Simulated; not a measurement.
# Simulated STM of Ru(0001)-(2x2)-Cl, hcp site, part 3 of 3

Aim: Tersoff-Hamann images and vacuum spectra of Ru(0001)-(2x2)-Cl, hcp site.

Plane-wave DFT, r2SCAN, built-in PAW (the session's first sound run).

So far, work function, upper face (eV): step 2 (relaxing the slab) 4.88; step 3 (images and spectra) 4.87.

## Step 4: Varying the input

Level of this step: plane-wave DFT, r2SCAN, built-in PAW; Tersoff-Hamann images.

A run with a changed input: it repeats the earlier run that gave the images with kpoints.mp_grid.grid from [12, 12, 1] to [3, 3, 1]; its output block differs too.

input.yaml reads:

```yaml
crystal:
  lattice:
    - [5.4, 0.0, 0.0]
    - [2.7, 4.6765371804, 0.0]
    - [0.0, 0.0, 25.4067863024]
  atoms:
    - { symbol: Ru, position: [0.3333333333, 0.3333333333, 0.3345562835] }
    - { symbol: Ru, position: [0.3333333333, 0.8333333333, 0.3345562835] }
    - { symbol: Ru, position: [0.8333333333, 0.3333333333, 0.3345562835] }
    - { symbol: Ru, position: [0.8333333333, 0.8333333333, 0.3345562835] }
    - { symbol: Ru, position: [0.0, 0.0, 0.4187227725] }
    - { symbol: Ru, position: [0.0, 0.5, 0.4187227725] }
    - { symbol: Ru, position: [0.5, 0.0, 0.4187227725] }
    - { symbol: Ru, position: [0.5, 0.5, 0.4187227725] }
    - { symbol: Ru, position: [0.3333333333, 0.3333333333, 0.5019476925] }
    - { symbol: Ru, position: [0.3352589729, 0.8323705135, 0.5030027878] }
    - { symbol: Ru, position: [0.8323705135, 0.3352589729, 0.5030027878] }
    - { symbol: Ru, position: [0.8323705135, 0.8323705135, 0.5030027878] }
    - { symbol: Ru, position: [0.0, 0.0, 0.5821493034] }
    - { symbol: Ru, position: [0.0044989008, 0.4977505496, 0.5839104436] }
    - { symbol: Ru, position: [0.4977505496, 0.0044989008, 0.5839104436] }
    - { symbol: Ru, position: [0.4977505496, 0.4977505496, 0.5839104436] }
    - { symbol: Cl, position: [0.3333333333, 0.3333333333, 0.6609676651] }
kpoints:
  mp_grid: { grid: [3, 3, 1] }
hamiltonian:
  xc: r2scan
scf:
  occupations: { method: fermi_dirac, width: 0.05 }
  convergence: { dr2_threshold: 1.0e-09 }
  n_extra_bands: 33
efield:
  axis: 3
  dipole_correction: true
  ramp_position: 0.97
  ramp_width: 0.06
output:
  band_densities: [{ e_range: [-0.7, 0] }, { e_range: [0, 0.7] }]
  write_potential: true
  write_density: true
  volumetric_format: npy
```

On the command line:

```bash
$ dft run input.yaml --threads 4 --pin off --max-ram 12288MiB --backend cpu --events-out ev --progress --plain --runs-dir out
```

Numbers of over 12 decimals in the logs are rounded to 6 here.

What it wrote:

```text
[...]
Crystal: 17 atoms, lattice volume = 641.605 Å³
Basis set: ecut = 500 eV, 16197 PW (Γ), exchange–correlation on 160×160×768 points (64 copies of the dense FFT grid, shifted against one another)
Bands: 165, of which v1, the nominal top of the filled ones, is band 132 counted from 1 (131 counted from 0)
Symmetry: 6 space group operations
[...]
k-points: 3 of 9 (time reversal used)
[...]
SCF iter   1: F=—  HF=-95328.009535 eV  |F-HF|=—  |Δ(HF+E_count)|=         —  Δρ=1.42e-2  dr2=5.05e0  dr2_τ=2.34e-1  ethr=1.77e-3  p=0.093 e·Å  D=2.63e-2 V/Å  ΔV_dip=-0.67 eV  dr2_dipole=2.73e-2  V_vac-E_F(+/−)=4.10/4.76 eV  ⟨swp⟩=7.0  Hψ=1999  notcnv=0  defer=14
[...]
SCF iter  17: F=-95328.055846 eV  HF=-95328.055846 eV  |F-HF|=7.28e-10  |Δ(HF+E_count)|=  1.02e-10  Δρ=2.16e-7  dr2=7.67e-10  dr2_τ=3.17e-11  ethr=1.00e-12  p=0.011 e·Å  D=3.12e-3 V/Å  ΔV_dip=-0.08 eV  dr2_dipole=2.97e-12  V_vac-E_F(+/−)=4.80/4.88 eV  ⟨swp⟩=5.0  Hψ=1245  notcnv=0
SCF 1 converged in 17 iterations: F = -95328.055846 eV  dr2 = 7.67e-10
[...]
SCF converged after 17 iterations
[...]
Free energy (F): -95328.055846 eV
[...]
Internal energy: -95327.887042 eV  (E = F + TS)
E sigma→0 (E₀):  -95327.971444 eV
Entropy (-TS):   -0.168805 eV (-9.930 meV/atom)
Fermi energy:    5.147540 eV
Dipole field:    D = 0.003126 V/Å  (p = 0.011084 e·Å, saw-weighted, corrected)
Work function:   Φ+ = 4.7994 eV   Φ− = 4.8788 eV
[...]
--- Band table (eV) ---
  k-point 0: bands = [... 128 lower, 5.1875, 5.8173, 6.0307, 6.0307, 6.1820, 6.2547, 6.2547, 6.3498, ... 29 higher]
  k-point 1: bands = [... 128 lower, 4.6890, 4.7087, 4.7104, 5.0076, 5.2708, 5.3042, 5.4633, 5.4927, ... 29 higher]
  k-point 2: bands = [... 128 lower, 4.5714, 4.5894, 4.6204, 5.0782, 5.1300, 5.1679, 5.1800, 5.2419, ... 29 higher]
--- Band densities, each state counted as filled ---
  window                                       electrons  max residual (eV)  cut levels
  e_range: [-0.7, 0]                            9.333333             1.8e-6           0
  e_range: [0, 0.7]                            14.000000             1.0e-4           0
```

Run time: 47 s. Hardware: 4 threads of Arm Neoverse V1, shared host; peak memory 2.7 GiB; 3.1 min of CPU time.

| quantity | this run | earlier run | difference |
| --- | --- | --- | --- |
| work function, upper face (eV) | 4.799 | 4.866 | -0.066 |
| work function, lower face (eV) | 4.879 | 5.001 | -0.12 |
| dipole along the normal (e·Å) | 0.01108 | 0.01893 | -0.0078 |
| decay constant at -0.7 V (Å⁻¹) | 1.369 | 1.356 | 0.012 |
| corrugation at -0.7 V, setpoint from 3 Å (Å) | 1.296 | 0.9494 | 0.35 |
| decay constant at +0.7 V (Å⁻¹) | 1.208 | 1.228 | -0.020 |
| corrugation at +0.7 V, setpoint from 3 Å (Å) | 0.9778 | 0.9499 | 0.028 |

What moves beyond 0.01 in its unit (for the dipole 0.5 % and 5e-5 e·Å, for corrugations under 0.1 Å a tenth of their size): dipole along the normal (-0.00784 e·Å), corrugation at -0.7 V, setpoint from 3 Å (+0.346 Å), work function, lower face (-0.122 eV), work function, upper face (-0.0663 eV) and corrugation at +0.7 V, setpoint from 3 Å (+0.0278 Å), among others.

The change shows in the results, which are not taken further.

## Step 5: A changed input: scf.n_extra_bands = 32

Another changed input: it repeats the earlier run that gave the images with scf.n_extra_bands from 33 to 32; its output block differs too.

input.yaml: that of step 4 with these lines changed.

```diff
@@ -24,3 +24,3 @@
 kpoints:
-  mp_grid: { grid: [3, 3, 1] }
+  mp_grid: { grid: [12, 12, 1] }
 hamiltonian:
@@ -30,3 +30,3 @@
   convergence: { dr2_threshold: 1.0e-09 }
-  n_extra_bands: 33
+  n_extra_bands: 32
 efield:
```

What it wrote:

```text
[...]
Crystal: 17 atoms, lattice volume = 641.605 Å³
Basis set: ecut = 500 eV, 16197 PW (Γ), exchange–correlation on 160×160×768 points (64 copies of the dense FFT grid, shifted against one another)
Bands: 164, of which v1, the nominal top of the filled ones, is band 132 counted from 1 (131 counted from 0)
Symmetry: 6 space group operations
[...]
k-points: 19 of 144 (time reversal used)
[...]
SCF iter   1: F=—  HF=-95328.230942 eV  |F-HF|=—  |Δ(HF+E_count)|=         —  Δρ=1.30e-2  dr2=4.00e0  dr2_τ=2.09e-1  ethr=1.77e-3  p=0.093 e·Å  D=2.63e-2 V/Å  ΔV_dip=-0.67 eV  dr2_dipole=2.46e-2  V_vac-E_F(+/−)=4.17/4.84 eV  ⟨swp⟩=7.5  Hψ=12335  notcnv=0  defer=105
[...]
SCF iter  17: F=-95328.315166 eV  HF=-95328.315166 eV  |F-HF|=1.02e-9  |Δ(HF+E_count)|=  2.47e-10  Δρ=1.59e-7  dr2=6.17e-10  dr2_τ=1.72e-11  ethr=1.00e-12  p=0.019 e·Å  D=5.34e-3 V/Å  ΔV_dip=-0.14 eV  dr2_dipole=3.93e-11  V_vac-E_F(+/−)=4.87/5.00 eV  ⟨swp⟩=1.1  Hψ=6121  notcnv=0
SCF 1 converged in 17 iterations: F = -95328.315166 eV  dr2 = 6.17e-10
[...]
SCF converged after 17 iterations
[...]
Free energy (F): -95328.315166 eV
[...]
Internal energy: -95328.147720 eV  (E = F + TS)
E sigma→0 (E₀):  -95328.231443 eV
Entropy (-TS):   -0.167446 eV (-9.850 meV/atom)
Fermi energy:    5.066365 eV
Dipole field:    D = 0.005341 V/Å  (p = 0.018937 e·Å, saw-weighted, corrected)
Work function:   Φ+ = 4.8656 eV   Φ− = 5.0013 eV
[...]
--- Band table (eV; the first three rows and the last of 19) ---
  k-point 0: bands = [... 128 lower, 5.1831, 5.8047, 6.0246, 6.0246, 6.1717, 6.2613, 6.2613, 6.3431, ... 28 higher]
  k-point 1: bands = [... 128 lower, 5.1868, 5.4650, 5.9634, 6.0237, 6.1514, 6.2489, 6.2687, 6.2816, ... 28 higher]
  k-point 2: bands = [... 128 lower, 5.1008, 5.3172, 5.5592, 5.6030, 5.8625, 6.0187, 6.0667, 6.1103, ... 28 higher]
  k-point 18: bands = [... 128 lower, 4.5662, 4.5838, 4.6167, 5.0741, 5.1238, 5.1699, 5.1832, 5.2438, ... 28 higher]
--- Band densities, each state counted as filled ---
  window                                       electrons  max residual (eV)  cut levels
  e_range: [-0.7, 0]                           12.361111             2.2e-6           0
  e_range: [0, 0.7]                            10.791667             1.0e-4           0
```

Wall time 4.4 min (4 threads); peak memory 5 GiB; 17 min of CPU time.

This step gave:

```yaml
dipole_along_the_normal: 0.01894 e·Å
step_between_the_vacuum_levels: -0.1357 eV
```

Tip height over the top atom over a1 and a2. Constant current at the density 4.158e-06 e/Å^3, sample bias -0.7 V.

Values in Å, 12 rows by 16 columns, each cell a mean:
```
2.49 2.50 2.51 2.54 2.62 2.70 2.78 2.84 2.88 2.88 2.84 2.78 2.68 2.60 2.54 2.51
2.57 2.57 2.57 2.57 2.58 2.61 2.64 2.68 2.71 2.72 2.71 2.68 2.64 2.60 2.58 2.57
2.71 2.73 2.74 2.73 2.69 2.66 2.64 2.62 2.62 2.62 2.62 2.62 2.61 2.62 2.64 2.67
2.89 2.95 2.98 2.98 2.94 2.88 2.81 2.73 2.65 2.61 2.59 2.59 2.61 2.66 2.72 2.80
3.01 3.09 3.14 3.16 3.15 3.10 3.02 2.92 2.79 2.69 2.63 2.60 2.61 2.67 2.77 2.88
3.06 3.17 3.24 3.29 3.30 3.27 3.21 3.12 2.98 2.84 2.71 2.63 2.61 2.66 2.77 2.91
3.04 3.18 3.28 3.35 3.39 3.38 3.35 3.28 3.16 3.02 2.86 2.72 2.63 2.63 2.72 2.86
2.96 3.11 3.24 3.34 3.40 3.42 3.41 3.36 3.26 3.14 2.98 2.82 2.66 2.61 2.65 2.77
2.82 2.99 3.14 3.26 3.36 3.40 3.41 3.38 3.31 3.21 3.07 2.90 2.71 2.60 2.58 2.65
2.63 2.78 2.95 3.10 3.23 3.30 3.34 3.34 3.29 3.21 3.10 2.95 2.76 2.61 2.54 2.54
2.53 2.61 2.74 2.89 3.05 3.15 3.21 3.23 3.21 3.16 3.07 2.94 2.76 2.62 2.53 2.50
2.48 2.51 2.57 2.68 2.83 2.94 3.02 3.07 3.08 3.05 2.98 2.88 2.74 2.61 2.53 2.49
```
Columns: a1 from 0 to 0.95; rows upwards: a2 from 0 to 0.95.

Tip height over the top atom over a1 and a2. Constant current at the density 5.477e-06 e/Å^3, sample bias +0.7 V.

Ten even steps from '_' (2.45 Å) to '@' (3.40 Å):
```
----------------============------------
------------::::::::------::::::::------
------------::::................::::----
--======----::::....__________....::::--
============--::....____________....::--
==++++++++++==--::..______________..::--
++++********++++==::..____________..::==
++**##########**++==--..__________..--==
++**##%%%%%%%%##**++==--..________..--==
++####%%%%@@%%%%####++==--..______..--==
++##%%%%@@@@@@@@%%%%##++==::........::==
++**##%%@@@@@@@@@@%%##**++==::......::==
++**##%%@@@@@@@@@@@@%%##**++--::::::::--
==++##%%%%@@@@@@@@@@%%%%##++==--::::::--
==++**##%%@@@@@@@@@@@@%%##**++==--------
--==++**##%%%%@@@@@@%%%%##**++==--------
--====++**##%%%%%%%%%%%%##**++====------
----====++**######%%######**++====------
------====++++****####****++++====------
----------====++++++++++++++====--------
```
Columns: a1 from 0 to 0.95; rows upwards: a2 from 0 to 0.95.

| quantity | this run | earlier run | difference |
| --- | --- | --- | --- |
| work function, upper face (eV) | 4.866 | 4.866 | -4.3e-5 |
| work function, lower face (eV) | 5.001 | 5.001 | 3.9e-5 |
| dipole along the normal (e·Å) | 0.01894 | 0.01893 | 1.2e-5 |
| decay constant at -0.7 V (Å⁻¹) | 1.356 | 1.356 | -4.6e-6 |
| corrugation at -0.7 V, setpoint from 3 Å (Å) | 0.9494 | 0.9494 | -1.3e-6 |
| decay constant at +0.7 V (Å⁻¹) | 1.228 | 1.228 | -9.1e-6 |
| corrugation at +0.7 V, setpoint from 3 Å (Å) | 0.9499 | 0.9499 | -6.9e-6 |

Nothing in the table moves by 0.01 in its unit (for the dipole 0.5 % and 5e-5 e·Å). The run took 17 SCF cycles against 18.

## Step 6: Summary of results

| Item | Value |
| --- | --- |
| work function | 4.87 eV |
| filled states, sample bias -0.2 V, setpoint the mean density at 3 Å | corrugation 0.81 Å, highest over Cl |
| filled states, sample bias -0.2 V, setpoint the mean density at 4.5 Å | corrugation 0.62 Å, highest over Cl |
| filled states, sample bias -0.7 V, setpoint the mean density at 3 Å | corrugation 0.95 Å, highest over Cl |
| filled states, sample bias -0.7 V, setpoint the mean density at 4.5 Å | corrugation 0.73 Å, highest over Cl |
| filled states, sample bias -1.5 V, setpoint the mean density at 3 Å | corrugation 1.1 Å, highest over Cl |
| filled states, sample bias -1.5 V, setpoint the mean density at 4.5 Å | corrugation 0.80 Å, highest over Cl |
| empty states, sample bias +0.2 V, setpoint the mean density at 3 Å | corrugation 0.82 Å, highest over Cl |
| empty states, sample bias +0.2 V, setpoint the mean density at 4.5 Å | corrugation 0.56 Å, highest over Cl |
| empty states, sample bias +0.7 V, setpoint the mean density at 3 Å | corrugation 0.95 Å, highest over Cl |
| empty states, sample bias +0.7 V, setpoint the mean density at 4.5 Å | corrugation 0.60 Å, highest over Cl |
| empty states, sample bias +1.5 V, setpoint the mean density at 3 Å | corrugation 0.99 Å, highest over Cl |
| empty states, sample bias +1.5 V, setpoint the mean density at 4.5 Å | corrugation 0.53 Å, highest over Cl |

What this shows: The bright spots lie over Cl in the filled states and over Cl in the empty states, with corrugations from 0.53 to 1.1 Å. Between 3 and 5 Å the density falls as exp(−2κz) with κ from 1.15 to 1.39 Å⁻¹, so the current drops by a factor of 10 to 16 per ångström. The Tersoff-Hamann model takes an s-wave tip and leaves out forces between tip and sample. The in-plane cell was held at the value typed in, not relaxed. Spin-orbit coupling is left out, which matters for the bands of elements this heavy.

[Logs are printed without paths, hosts, clocks, repeated set-up lines and the standing remarks that a program may print on its own settings, such as how far it seeks lower states.]

[Hosts, paths, dates, database ids (printed as entryN), source tags and the programs' standing remarks are cut or masked in the printed files.]
